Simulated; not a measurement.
## arsenene bilayer, AA: dipole of the cell against applied field, fitted and tested on a withheld row

System: arsenene bilayer, AA, 4 As in the cell. Cell as run: a = 3.580, b = 3.580, c = 23.781 Å, angles 90.0, 90.0, 120.0°, 4 atoms. From the study “Arsenene bilayer (AA) in a perpendicular field”.

Method: plane-wave DFT, PBE-D3(BJ), built-in PAW (set soft_1); response to a field along the normal, atoms held; PAW set soft_1. The program's warnings: xc potential rough in thin density. Semilocal functionals give gaps that are too small, and excitons are not included. The field series itself is without spin-orbit coupling.

The table, with one value held back:

```tsv
applied field (V/Å)	dipole of the cell (e·Å)
-0.05	?
0	0.0000
0.05	0.0245
0.1	0.0491
0.2	0.0982
0.3	0.1474
```

Q: Choose a law, fit it, and give the withheld dipole of the cell (applied field = -0.05 V/Å).

**Law.** In a weak field the induced dipole is proportional to the field, so the points should lie on a straight line whose intercept is the permanent dipole. In symbols, p = c0 + c1 F, with dipole of the cell in e·Å.

**Fit.** Least squares on 5 rows: the means are 0.13 for F and 0.06384 for the value; the sums about the means are Sxx = 0.058 and Sxy = 0.028499. So c1 = Sxy/Sxx = 0.491362 and c0 = 0.06384 − c1 × 0.13 = -3.7069e-5.

```tsv
applied field (V/Å)	computed	fit	computed − fit
0	0.0000	-0.00004	0.00004
0.05	0.0245	0.02453	-0.00003
0.1	0.0491	0.04910	0.00000
0.2	0.0982	0.09824	-0.00004
0.3	0.1474	0.14737	0.00003
```

The slope, 0.491 e Å²/V, is the response of the cell; times 14.40 eV Å it is a polarisability volume α of 7.08 Å³. Over the cell's area of 11.1 Å², 4πα/A = 8.01 Å, which in a slab model is d (1 − 1/ε).

**Prediction.** At applied field = -0.05 V/Å the law predicts -0.02461 e·Å. The computed value is -0.0245 e·Å, 0.00011 above the prediction. The row lies beyond the fitted rows, so this is an extrapolation. The miss is 3.5 times the rms residual of the fit, 0.00003.

Wall times in the study that this comes from, which may hold more runs than are used here (PBE-D3(BJ), As, 4 atoms, k-mesh 18×18×1, cutoff 420 eV), all on 4 threads of Arm Neoverse V2, shared host:

| run | runs | wall time |
| --- | --- | --- |
| SCF, bands and DOS | 2 | 22 to 23 s each |
| SCF and bands | 4 | 14 s each |

[Logs are printed without paths, hosts, clocks, repeated set-up lines and the standing remarks that a program may print on its own settings, such as how far it seeks lower states.]

[Hosts, paths, dates, database ids (printed as entryN), source tags and the programs' standing remarks are cut or masked in the printed files.]

[Maps of the electrostatic potential energy from the program leave out the sawtooth potential of an applied field or a dipole correction, so their vacuum need not be flat; planar profiles and work functions include it.]
